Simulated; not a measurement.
**Simulated STM of Rh(111)-(√3×√3)R30°-Fe, hcp site**

Wanted: filled- and empty-state images of Rh(111)-(√3×√3)R30°-Fe, hcp site.

Program: an electronic-structure code. Level of theory: plane-wave DFT, PBE, built-in PAW, in the first sound run; inputs show where later runs differ. Results are calculated unless marked as measured.

### 1. The structure

The cell holds 13 atoms: 12 Rh and 1 Fe. Its edges and angles: a = 4.654 Å, b = 4.654 Å, c = 25.906 Å, α = 90.0°, β = 90.0°, γ = 60.0°. Vacuum lies along c.

### 2. Relaxation

The structure is relaxed first, because levels and dipoles at a surface follow the positions of the outer atoms.

Contents of input.yaml:

```yaml
crystal:
  lattice:
    - [4.6540305113, 0.0, 0.0]
    - [2.3270152556, 4.0305086528, 0.0]
    - [0.0, 0.0, 25.905849293]
  atoms:
    - { symbol: Rh, position: [0.0, 0.0, 0.3281112271] }
    - { symbol: Rh, position: [0.33333333, 0.33333333, 0.3281112271] }
    - { symbol: Rh, position: [0.66666667, 0.66666667, 0.3281112271] }
    - { symbol: Rh, position: [0.0, 0.66666667, 0.4127998624] }
    - { symbol: Rh, position: [0.33333333, 0.0, 0.4127998624] }
    - { symbol: Rh, position: [0.66666667, 0.33333333, 0.4127998624] }
    - { symbol: Rh, position: [0.0, 0.33333333, 0.4974884977] }
    - { symbol: Rh, position: [0.33333333, 0.66666667, 0.4974884977] }
    - { symbol: Rh, position: [0.66666667, 0.0, 0.4974884977] }
    - { symbol: Rh, position: [0.0, 0.0, 0.582177133] }
    - { symbol: Rh, position: [0.33333333, 0.33333333, 0.582177133] }
    - { symbol: Rh, position: [0.66666667, 0.66666667, 0.582177133] }
    - { symbol: Fe, position: [0.6666666667, 1.0, 0.6718887729], spin: 3.0 }
magnetization:
  spin_polarized: true
kpoints:
  mp_grid: { grid: [7, 7, 1] }
hamiltonian:
  xc: pbe
scf:
  occupations: { method: fermi_dirac, width: 0.1 }
  convergence: { dr2_threshold: 1.0e-08 }
efield:
  axis: 3
  dipole_correction: true
  ramp_position: 0.97
  ramp_width: 0.06
relax:
  f_tol: 0.015
  max_steps: 90
  constraints: [{ sites: [0, 1, 2, 3, 4, 5] }]
output:
  write_potential: true
  write_density: true
  volumetric_format: npy
```

On the command line:

```bash
> dft run input.yaml --threads 4 --pin off --max-ram 12288MiB --backend cpu --events-out ev --progress --plain --runs-dir out
```

Numbers of over 12 decimals in the logs are rounded to 6 here.

What it wrote:

```text
Engine: dft, aarch64-unknown-linux-gnu
Pseudopotentials: kind: paw
Pseudopotential: Rh, paw, valence charge 17, recommended cutoff 420 eV (normal), Rh.paw
Pseudopotential: Fe, paw, valence charge 16, recommended cutoff 420 eV (normal), Fe.paw
Functional definition: PBE
  parameter kappa = 0.804
  parameter beta = 0.066725
  exchange = pbe_x(kappa = kappa, mu = beta*pi^2/3)
  correlation = pbe_c(beta = beta)
Crystal: 13 atoms, lattice volume = 485.945 Å³
Basis set: ecut = 420 eV, 9513 PW (Γ), exchange–correlation on 64×64×360 points (8 copies of the dense FFT grid, shifted against one another)
Bands: 134, of which v1, the nominal top of the filled ones, is band 110 counted from 1 (109 counted from 0)
Symmetry: 6 space group operations
k-points: 8 of 49 (time reversal used)
Non-local potential: Rh, projectors of the file, l = 0: 3, l = 1: 2, l = 2: 2, l = 3: 1
Non-local potential: Fe, projectors of the file, l = 0: 3, l = 1: 2, l = 2: 3, l = 3: 1
PAW form: soft (Blöchl's): semilocal exchange-correlation on the pseudo side does not see the compensation charge
PAW one-centre angular grid: Rh, 590 points (default); XC on 64 Gauss nodes
PAW one-centre angular grid: Fe, 590 points (default); XC on 64 Gauss nodes
Initial density: superposition of atomic densities (neutral atoms: chi_scale 0, normalization atom)
Starting moments: Σ|m| = 3 μB on 1 of 13 sites
Initial wavefunctions: pseudopotential atomic-orbital guess
Functional: x = pbe(κ = 0.804, μ = 0.219515), c = pbe(β = 0.066725)
SCF iter   1: F=—  HF=-81314.201185 eV  |F-HF|=—  |Δ(HF+E_count)|=         —  Δρ=3.40e-2 (↑3.40e-2 ↓3.32e-2)  dr2=2.31e1  dr2_m=6.73e-1  M=3.605 μB ∫|m|=3.854 μB  β_m=1.00  ethr=3.10e-3  p=-0.000 e·Å  D=-5.91e-8 V/Å  ΔV_dip=0.00 eV  dr2_dipole=5.58e-1  V_vac-E_F(+/−)=5.78/5.78 eV  ⟨swp⟩=7.6  Hψ=9153  notcnv=0  defer=21
Mixer restart at iter 1: flushing history
efield: sawtooth ramp at fractional position 0.9700 (set: `efield.ramp_position`, or a place that a band, a saddle search or an elastic batch's reference lends), width 0.0600; the density the first Hamiltonian is built on has a dipole p = -0.000 e·Å; the dipole correction subtracts the counter field D = -5.91e-8 V/Å, which shifts the + side's vacuum level by +0.00 eV against the − side's; the planar-averaged density in the ramp window peaks in size at 6.9e-6 e/Å³
preconditioner: auto → LDOS  [metal: Δε(μ)=0.011 eV  Ē_g=5.489 eV  σ=0.100 eV  W_gap=0.03  n_scr=108 (ndim 8)  ℏωp=18.1 eV  f_vac=0.554  D(μ)=21.94/eV (n_scr^D=178)]
spin=Collinear: LDOS preconditioning applied to the charge; magnetization (m = ρ↑ − ρ↓) channel mixes plain (no charge-response kernel on spin).
SCF iter   2: F=—  HF=-81309.325394 eV  |F-HF|=—  |Δ(HF+E_count)|=    4.88e0  Δρ=1.42e-2 (↑1.33e-2 ↓1.42e-2)  dr2=4.64e0  dr2_m=1.37e-2  M=3.765 μB ∫|m|=4.141 μB  β_m=0.38  ethr=3.10e-3  p=0.092 e·Å  D=3.42e-2 V/Å  ΔV_dip=-0.89 eV  dr2_dipole=5.31e-1  V_vac-E_F(+/−)=4.68/5.57 eV  ⟨swp⟩=2.6  Hψ=4187  notcnv=0  defer=58
density mixer auto → msr1: a metal under ldos (density of states about μ 2.93 of a free-electron gas's, 108 screened modes)
SCF iter   3: F=—  HF=-81308.664130 eV  |F-HF|=—  |Δ(HF+E_count)|=   6.61e-1  Δρ=8.14e-3 (↑8.14e-3 ↓5.88e-3)  dr2=6.81e-1  dr2_m=6.44e-2  M=3.912 μB ∫|m|=4.354 μB  β_m=0.58  ethr=2.11e-3  p=0.179 e·Å  D=6.65e-2 V/Å  ΔV_dip=-1.72 eV  dr2_dipole=1.27e-1  V_vac-E_F(+/−)=3.71/5.43 eV  ⟨swp⟩=2.5  Hψ=3462  notcnv=0  defer=57
SCF iter   4: F=—  HF=-81308.800889 eV  |F-HF|=—  |Δ(HF+E_count)|=   1.37e-1  Δρ=2.47e-3 (↑2.44e-3 ↓2.47e-3)  dr2=7.15e-2  dr2_m=1.63e-2  M=3.996 μB ∫|m|=4.460 μB  β_m=0.57  ethr=3.10e-4  p=0.192 e·Å  D=7.14e-2 V/Å  ΔV_dip=-1.85 eV  dr2_dipole=4.31e-3  V_vac-E_F(+/−)=3.36/5.21 eV  ⟨swp⟩=2.8  Hψ=4309  notcnv=0  defer=55
SCF iter   5: F=—  HF=-81308.807756 eV  |F-HF|=—  |Δ(HF+E_count)|=         —  Δρ=1.91e-3 (↑1.00e-3 ↓1.91e-3)  dr2=1.62e-2  dr2_m=7.97e-3  M=4.023 μB ∫|m|=4.498 μB  β_m=0.57  ethr=3.25e-5  p=0.197 e·Å  D=7.33e-2 V/Å  ΔV_dip=-1.90 eV  dr2_dipole=2.15e-3  V_vac-E_F(+/−)=3.29/5.19 eV  ⟨swp⟩=2.1  Hψ=3523  notcnv=0  defer=55
SCF iter   6: F=—  HF=-81308.810145 eV  |F-HF|=—  |Δ(HF+E_count)|=   2.39e-3  Δρ=8.48e-4 (↑6.68e-4 ↓8.48e-4)  dr2=1.65e-3  dr2_m=2.09e-3  M=4.066 μB ∫|m|=4.554 μB  β_m=0.72  ethr=7.34e-6  p=0.192 e·Å  D=7.16e-2 V/Å  ΔV_dip=-1.85 eV  dr2_dipole=2.21e-4  V_vac-E_F(+/−)=3.33/5.18 eV  ⟨swp⟩=2.2  Hψ=3416  notcnv=0  defer=55
SCF iter   7: F=—  HF=-81308.812888 eV  |F-HF|=—  |Δ(HF+E_count)|=   2.74e-3  Δρ=5.84e-4 (↑4.17e-4 ↓5.84e-4)  dr2=3.62e-3  dr2_m=6.95e-4  M=4.104 μB ∫|m|=4.612 μB  β_m=0.66  ethr=7.48e-7  p=0.189 e·Å  D=7.05e-2 V/Å  ΔV_dip=-1.83 eV  dr2_dipole=9.79e-6  V_vac-E_F(+/−)=3.34/5.17 eV  ⟨swp⟩=2.9  Hψ=4738  notcnv=0  defer=55
SCF iter   8: F=—  HF=-81308.812676 eV  |F-HF|=—  |Δ(HF+E_count)|=   2.12e-4  Δρ=2.57e-4 (↑2.53e-4 ↓2.57e-4)  dr2=2.23e-4  dr2_m=2.65e-4  M=4.133 μB ∫|m|=4.661 μB  β_m=0.83  ethr=7.48e-7  p=0.189 e·Å  D=7.02e-2 V/Å  ΔV_dip=-1.82 eV  dr2_dipole=1.22e-5  V_vac-E_F(+/−)=3.34/5.16 eV  ⟨swp⟩=2.6  Hψ=3990  notcnv=0  defer=55
SCF iter   9: F=—  HF=-81308.812940 eV  |F-HF|=—  |Δ(HF+E_count)|=   2.64e-4  Δρ=2.18e-4 (↑1.17e-4 ↓2.18e-4)  dr2=3.01e-4  dr2_m=7.88e-5  M=4.166 μB ∫|m|=4.729 μB  β_m=0.91  ethr=1.01e-7  p=0.188 e·Å  D=7.01e-2 V/Å  ΔV_dip=-1.82 eV  dr2_dipole=3.52e-5  V_vac-E_F(+/−)=3.34/5.16 eV  ⟨swp⟩=3.0  Hψ=4509  notcnv=0  defer=55
SCF iter  10: F=—  HF=-81308.812988 eV  |F-HF|=—  |Δ(HF+E_count)|=   4.83e-5  Δρ=8.86e-5 (↑8.86e-5 ↓7.40e-5)  dr2=6.34e-5  dr2_m=1.53e-5  M=4.171 μB ∫|m|=4.757 μB  β_m=0.87  ethr=1.01e-7  p=0.189 e·Å  D=7.03e-2 V/Å  ΔV_dip=-1.82 eV  dr2_dipole=3.08e-6  V_vac-E_F(+/−)=3.34/5.16 eV  ⟨swp⟩=2.0  Hψ=4093  notcnv=0  defer=55
SCF iter  11: F=—  HF=-81308.812994 eV  |F-HF|=—  |Δ(HF+E_count)|=   5.90e-6  Δρ=4.99e-5 (↑3.55e-5 ↓4.99e-5)  dr2=1.96e-5  dr2_m=5.26e-6  M=4.175 μB ∫|m|=4.779 μB  β_m=0.88  ethr=2.88e-8  p=0.189 e·Å  D=7.03e-2 V/Å  ΔV_dip=-1.82 eV  dr2_dipole=4.31e-6  V_vac-E_F(+/−)=3.34/5.16 eV  ⟨swp⟩=2.8  Hψ=4440  notcnv=0  defer=55
SCF iter  12: F=—  HF=-81308.812998 eV  |F-HF|=—  |Δ(HF+E_count)|=   3.74e-6  Δρ=3.23e-5 (↑3.23e-5 ↓2.12e-5)  dr2=1.19e-5  dr2_m=2.38e-6  M=4.172 μB ∫|m|=4.786 μB  β_m=0.94  ethr=8.92e-9  p=0.189 e·Å  D=7.02e-2 V/Å  ΔV_dip=-1.82 eV  dr2_dipole=2.16e-6  V_vac-E_F(+/−)=3.34/5.16 eV  ⟨swp⟩=2.8  Hψ=4380  notcnv=0  defer=55
[...]
SCF iter   6: F=—  HF=-81309.705103 eV  |F-HF|=—  |Δ(HF+E_count)|=   3.40e-6  Δρ=1.15e-5 (↑1.15e-5 ↓1.13e-5)  dr2=4.89e-6  dr2_m=2.21e-8  M=4.150 μB ∫|m|=4.730 μB  β_m=0.79  ethr=1.39e-9  p=0.190 e·Å  D=7.09e-2 V/Å  ΔV_dip=-1.84 eV  dr2_dipole=1.18e-6  V_vac-E_F(+/−)=3.32/5.16 eV  ⟨swp⟩=2.9  Hψ=4332  notcnv=0  defer=62
SCF iter   7: F=—  HF=-81309.705102 eV  |F-HF|=—  |Δ(HF+E_count)|=   4.85e-7  Δρ=4.69e-6 (↑4.69e-6 ↓3.59e-6)  dr2=6.50e-7  dr2_m=6.72e-9  M=4.149 μB ∫|m|=4.729 μB  β_m=0.68  ethr=1.39e-9  p=0.190 e·Å  D=7.09e-2 V/Å  ΔV_dip=-1.84 eV  dr2_dipole=1.58e-7  V_vac-E_F(+/−)=3.32/5.16 eV  ⟨swp⟩=2.1  Hψ=3809  notcnv=0  defer=62
SCF iter   8: F=—  HF=-81309.705102 eV  |F-HF|=—  |Δ(HF+E_count)|=   9.92e-9  Δρ=1.55e-6 (↑1.55e-6 ↓1.30e-6)  dr2=3.09e-8  dr2_m=4.14e-9  M=4.149 μB ∫|m|=4.729 μB  β_m=0.64  ethr=2.95e-10  p=0.190 e·Å  D=7.09e-2 V/Å  ΔV_dip=-1.84 eV  dr2_dipole=7.11e-9  V_vac-E_F(+/−)=3.32/5.16 eV  ⟨swp⟩=2.0  Hψ=3727  notcnv=0  defer=62
SCF iter   9: F=—  HF=-81309.705102 eV  |F-HF|=—  |Δ(HF+E_count)|=   2.85e-8  Δρ=1.01e-6 (↑6.30e-7 ↓1.01e-6)  dr2=9.36e-9  dr2_m=2.06e-9  M=4.149 μB ∫|m|=4.729 μB  β_m=0.75  ethr=1.40e-11  p=0.190 e·Å  D=7.09e-2 V/Å  ΔV_dip=-1.84 eV  dr2_dipole=3.95e-10  V_vac-E_F(+/−)=3.32/5.16 eV  ⟨swp⟩=3.4  Hψ=4335  notcnv=0  defer=62
SCF iter  10: F=—  HF=-81309.705102 eV  |F-HF|=—  |Δ(HF+E_count)|=   1.16e-8  Δρ=6.58e-7 (↑6.58e-7 ↓4.99e-7)  dr2=2.43e-9  dr2_m=1.29e-9  M=4.149 μB ∫|m|=4.729 μB  β_m=0.82  ethr=4.25e-12  p=0.190 e·Å  D=7.09e-2 V/Å  ΔV_dip=-1.84 eV  dr2_dipole=3.95e-10  V_vac-E_F(+/−)=3.32/5.16 eV  ⟨swp⟩=2.2  Hψ=3747  notcnv=0  defer=62
SCF iter  11: F=—  HF=-81309.705102 eV  |F-HF|=—  |Δ(HF+E_count)|=   2.95e-9  Δρ=8.17e-7 (↑5.14e-7 ↓8.17e-7)  dr2=1.66e-8  dr2_m=3.70e-10  M=4.149 μB ∫|m|=4.729 μB  β_m=0.71  ethr=1.10e-12  p=0.190 e·Å  D=7.09e-2 V/Å  ΔV_dip=-1.84 eV  dr2_dipole=2.82e-9  V_vac-E_F(+/−)=3.32/5.16 eV  ⟨swp⟩=3.1  Hψ=4710  notcnv=0  defer=62
SCF iter  12: F=—  HF=-81309.705102 eV  |F-HF|=—  |Δ(HF+E_count)|=  1.60e-10  Δρ=2.32e-7 (↑2.32e-7 ↓1.52e-7)  dr2=8.13e-10  dr2_m=7.56e-11  M=4.149 μB ∫|m|=4.729 μB  β_m=0.68  ethr=1.10e-12  p=0.190 e·Å  D=7.09e-2 V/Å  ΔV_dip=-1.84 eV  dr2_dipole=1.76e-10  V_vac-E_F(+/−)=3.32/5.16 eV  ⟨swp⟩=2.6  Hψ=3846  notcnv=0  defer=62
SCF iter  13: F=-81309.705102 eV  HF=-81309.705102 eV  |F-HF|=8.75e-9  |Δ(HF+E_count)|=  1.16e-10  Δρ=7.97e-7 (↑1.36e-7 ↓7.97e-7)  dr2=7.66e-9  dr2_m=8.24e-10  M=4.149 μB ∫|m|=4.729 μB  ethr=1.00e-12  p=0.190 e·Å  D=7.09e-2 V/Å  ΔV_dip=-1.84 eV  dr2_dipole=1.53e-9  V_vac-E_F(+/−)=3.32/5.16 eV  ⟨swp⟩=5.8  Hψ=12136  notcnv=0
SCF 6 converged in 13 iterations: F = -81309.705102 eV  dr2 = 7.66e-9
relax step   6: F+E_penalty+E_count = -81309.70510213 eV  Δ(F+E_penalty+E_count) = -1.224e-3 eV  max|allowed force component| = 1.149e-2 eV/Å  Δτ_max = 0.0162 Å  (13 SCF iters, accepted)
NSCF: frozen V_eff on 8 k-points
the band table was solved once a step of the walk had ended and its energy, with any forces and stress, was formed, with the checks that follow a solve (10131 applications of the Hamiltonian). They found nothing against the state; the energy, forces and stress were not computed again (output.eigenvalues in the input reference)
WARN: The output density's exchange-correlation potential varies sharply where the density is thin. Do not read a vacuum level from v_tot or v_xc, or from such a field of the output density. On a cell that repeats whose density bears no net charge and no dipole along the vacuum's axis use v_es (v_loc + v_h of the components); under efield.dipole_correction with no amplitude use v_es + v_field, which holds any externa [...]
SCF converged after 13 iterations
Magnetization: 4.1494 μB (112.0747 up, 107.9253 down)
Absolute magnetization: 4.7271 μB (∫|ρ↑−ρ↓|, with the PAW one-centre terms)
Spin contamination: 1.0832 ħ² per cell (⟨S²⟩ above its minimum at these occupations)
Per-site moments (μB) at R_I (Å): [(0.00575598, 1.108390), (0.00575598, 1.108390), (0.00575598, 1.108390), (-0.037786, 1.108390), (-0.037786, 1.108390), (-0.037786, 1.108390), (-0.023912, 1.108390), (-0.023912, 1.108390), (0.00591199, 1.108414), (0.271199, 0.982868), (0.271199, 0.982868), (0.271199, 0.982868), (3.143165, 0.982868)]
Free energy (F): -81309.705102 eV
Harris-Foulkes:  -81309.705102 eV  (|F-HF|=8.75e-9)
Internal energy: -81309.019259 eV  (E = F + TS)
E sigma→0 (E₀):  -81309.362181 eV
Entropy (-TS):   -0.685843 eV (-52.757 meV/atom)
Fermi energy:    5.396336 eV
Dipole field:    D = 0.070888 V/Å  (p = 0.190371 e·Å, saw-weighted, corrected)
Work function:   Φ+ = 3.3223 eV   Φ− = 5.1588 eV
Levels:          The Fermi level and band energies are counted from a zero that moves with the ramp; work functions are not
--- Per-component energies (eV) ---
  E_band       = -4877.869212
  E_kinetic    = 7218.032327
  E_local      = -427018.484890  (includes V_loc(G=0)·N_el)
  E_nonlocal   = 4490.382496
  E_hartree    = 208733.257956
  E_xc         = -2770.728722
  E_vxc        = -3480.816591  (∫ρ·V_xc dr)
  E_paw        = -44417.592552  (= ΣΔE_a)
  E_vpaw       = -3565.676452  (= ΣTr[D̂ρ^β])
  E_aug_tail   = 0.011197  (compensation charges beyond the density's cutoff)
  E_efield     = 0.006748  (sawtooth field / dipole correction)
  E_vefield    = 12.139015  (∫n·V_field dr)
  E_ewald      = 172456.096180
  E_smearing   = -0.685843  (= −TS)
  E_closure    = 0.000000  (closes the sum)
  Σ components = -81309.705102   (vs F -81309.705102, Δ=0.00e0)
--- Forces (eV/Å), atoms counted from 1 ---
  atom   1  Rh     0.02376505     0.00000000     0.08664365
  atom   2  Rh    -0.01188252     0.02058113     0.08664365
  atom   3  Rh    -0.01188252    -0.02058113     0.08664365
  atom   4  Rh     0.00221578    -0.00383784    -0.07835744
  atom   5  Rh    -0.00443156    -0.00000000    -0.07835744
  atom   6  Rh     0.00221578     0.00383784    -0.07835744
  atom   7  Rh    -0.00000000     0.00000000    -0.00944593
  atom   8  Rh     0.00000000     0.00000000    -0.00944593
  atom   9  Rh    -0.00000000     0.00000000     0.01148639
  atom  10  Rh    -0.00881690    -0.00000000    -0.00422585
  atom  11  Rh     0.00440845    -0.00763566    -0.00422585
  atom  12  Rh     0.00440845     0.00763566    -0.00422585
  atom  13  Fe    -0.00000000     0.00000000    -0.00473133
  max |Σ_I F_I| component: 4.43e-5 eV/Å
--- Band table (eV; the first three rows and the last of 16) ---
  k-point 0 ↑: bands = [... 106 lower, 4.4324, 4.7002, 4.7002, 5.0994, 5.0994, 5.3080, 5.3080, 5.4860, ... 20 higher]
  k-point 1 ↑: bands = [... 106 lower, 4.6490, 4.6929, 4.7912, 4.8883, 4.9398, 5.1305, 5.3415, 5.4448, ... 20 higher]
  k-point 2 ↑: bands = [... 106 lower, 4.6065, 4.7425, 4.8401, 4.9696, 5.2963, 5.3858, 5.3981, 5.5286, ... 20 higher]
  k-point 7 ↓: bands = [... 106 lower, 5.2689, 5.3105, 5.3961, 5.4324, 5.5598, 5.6674, 5.6769, 5.8332, ... 20 higher]
--- Relaxed structure (6 steps of the walk, 6 accepted, 0 SCFs on fresh bases) ---
  F+E_penalty+E_count = -81309.70510213 eV   max|allowed force component| = 1.149e-2 eV/Å
  atoms:
    - { symbol: Rh, position: [-1.666666727705691e-9, 0, 0.328111] }
    - { symbol: Rh, position: [0.333333, 0.333333, 0.328111] }
    - { symbol: Rh, position: [0.666667, 0.666667, 0.328111] }
    - { symbol: Rh, position: [0.0, 0.666667, 0.4127998624] }
    - { symbol: Rh, position: [0.333333, 0.0, 0.4127998624] }
    - { symbol: Rh, position: [0.666667, 0.333333, 0.4127998624] }
    - { symbol: Rh, position: [-2.7755575615628914e-17, 0.333333, 0.497617] }
    - { symbol: Rh, position: [0.333333, 0.666667, 0.497617] }
    - { symbol: Rh, position: [0.666667, 3.3683714458473325e-19, 0.498306] }
    - { symbol: Rh, position: [0.017466, 5.241598256746546e-19, 0.584309] }
    - { symbol: Rh, position: [0.315868, 0.350799, 0.584309] }
    - { symbol: Rh, position: [0.666667, 0.649201, 0.584309] }
    - { symbol: Fe, position: [0.666667, 1.0, 0.651300] }
```

Wall time 5.7 min (4 threads of Arm Neoverse V1, shared host); peak memory 1.9 GiB.

Relaxation path:

| step | energy less that of the first step (eV) | largest force component (eV/Å) |
| --- | --- | --- |
| 1 | 0.0000 | 2.3476 |
| 2 | -0.5273 | 1.9130 |
| 3 | -0.7117 | 1.5430 |
| 4 | -0.8608 | 0.5301 |
| 5 | -0.8909 | 0.0593 |
| 6 | -0.8921 | 0.0115 |

Forces are held to the 6 operations that the run works with; a distortion that breaks them can't arise in this run.

The atoms that moved most (Å):

| atom | dx | dy | dz | length |
| --- | --- | --- | --- | --- |
| Fe13 | 0.000 | 0.000 | -0.533 | 0.533 |
| Rh12 | -0.041 | -0.070 | 0.055 | 0.098 |
| Rh11 | -0.041 | 0.070 | 0.055 | 0.098 |
| Rh10 | 0.081 | 0.000 | 0.055 | 0.098 |
| Rh9 | 0.000 | 0.000 | 0.021 | 0.021 |

Numbers from this step:

* energy at zero smearing: -81309.3622 eV
* total moment: 4.149 μB
* work function, upper face: 3.322 eV
* work function, lower face: 5.159 eV
* dipole along the normal: 0.1904 e·Å
* step between the vacuum levels: -1.836 eV

Site moment by atom:

| atom | site moment (μB) |
| --- | --- |
| Rh1 | 0.01 |
| Rh2 | 0.01 |
| Rh3 | 0.01 |
| Rh4 | -0.04 |
| Rh5 | -0.04 |
| Rh6 | -0.04 |
| Rh7 | -0.02 |
| Rh8 | -0.02 |
| Rh9 | 0.01 |
| Rh10 | 0.27 |
| Rh11 | 0.27 |
| Rh12 | 0.27 |
| Fe13 | 3.14 |

The relaxation took 6 steps and lowered the energy by 0.89 eV; the largest force on the free atoms ends at 0.011 eV/Å.

The work function of the upper face is 3.32 eV.

(Continued in part 2 of 3.)

[Logs are printed without paths, hosts, clocks, repeated set-up lines and the standing remarks that a program may print on its own settings, such as how far it seeks lower states.]

[Hosts, paths, dates, database ids (printed as entryN), source tags and the programs' standing remarks are cut or masked in the printed files.]
